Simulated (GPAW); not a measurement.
# 1T-CaI2 monolayer: dipole along the normal against field, fitted and tested on a withheld row

System: 1T-CaI2 monolayer, 2 I and 1 Ca in the cell. Cell as run: a = 4.545, b = 4.545, c = 17.537 Å, angles 90.0, 90.0, 120.0°, 3 atoms. From the study “1T-CaI2 monolayer in an electric field”.

Method: GPAW, PAW setups; layer in a repeated cell with vacuum, relaxation of atoms and in-plane cell; induced dipole against applied field (GPAW 26.7.0). Settings shared by all rows: cutoff 400 eV. The levels nearest the Fermi level on the mesh lie 3.94 eV apart, so the slab is gapped there: the smearing puts the Fermi level inside the gap, and from either face the ionisation energy is the work function plus 2.5 eV. Both are Kohn-Sham levels on the mesh, and semilocal gaps are too small, so the affinity tends to come out too large and the ionisation energy too small. The layer's cell and atoms come from the relaxation; spin-orbit coupling and temperature are left out.

Computed values, one withheld:

```tsv
field (V/Å)	dipole along the normal (e·Å)
-0.2	-0.1004
-0.1	-0.0502
-0.05	-0.0251
0	?
0.05	0.0251
0.1	0.0502
0.2	0.1004
0.3	0.1507
```

What dipole along the normal should the row at field = 0 V/Å hold? Fit a suitable law to the other rows.

**Law.** In a weak field the induced dipole is proportional to the field, so the points should lie on a straight line whose intercept is the permanent dipole. In symbols, p = c0 + c1 F, with dipole along the normal in e·Å.

**Fit.** Least squares on 7 rows: the means are 0.0428571 for F and 0.0215286 for the value; the sums about the means are Sxx = 0.182143 and Sxy = 0.0914614. So c1 = Sxy/Sxx = 0.502141 and c0 = 0.0215286 − c1 × 0.0428571 = 8.2353e-6.

```tsv
field (V/Å)	computed	fit	computed − fit
-0.2	-0.1004	-0.10042	0.00002
-0.1	-0.0502	-0.05021	0.00001
-0.05	-0.0251	-0.02510	0.00000
0.05	0.0251	0.02512	-0.00002
0.1	0.0502	0.05022	-0.00002
0.2	0.1004	0.10044	-0.00004
0.3	0.1507	0.15065	0.00005
```

The slope, 0.502 e Å²/V, is the response of the cell; times 14.40 eV Å it is a polarisability volume α of 7.23 Å³. Over the cell's area of 17.89 Å², 4πα/A = 5.08 Å, which in a slab model is d (1 − 1/ε).

**Prediction.** At field = 0 V/Å the law predicts 0.00001 e·Å. The computed value is 0.0003 e·Å, 0.00029 above the prediction. The row lies between fitted rows, so this is an interpolation. The miss is 11 times the rms residual of the fit, 0.00003.

Wall times in the study that this comes from, which may hold more runs than are used here (GPAW, whole script, PBE, CaI2, 3 atoms, k-mesh 9×9, cutoff 400 eV): 8 runs, 15 to 43 s each, on 1 thread of AMD EPYC 9R14 (Zen 4), shared host.

[Logs are printed without paths, hosts, clocks, repeated set-up lines and the standing remarks that a program may print on its own settings, such as how far it seeks lower states.]

[Hosts, paths, dates, database ids (printed as entryN), source tags and the programs' standing remarks are cut or masked in the printed files.]
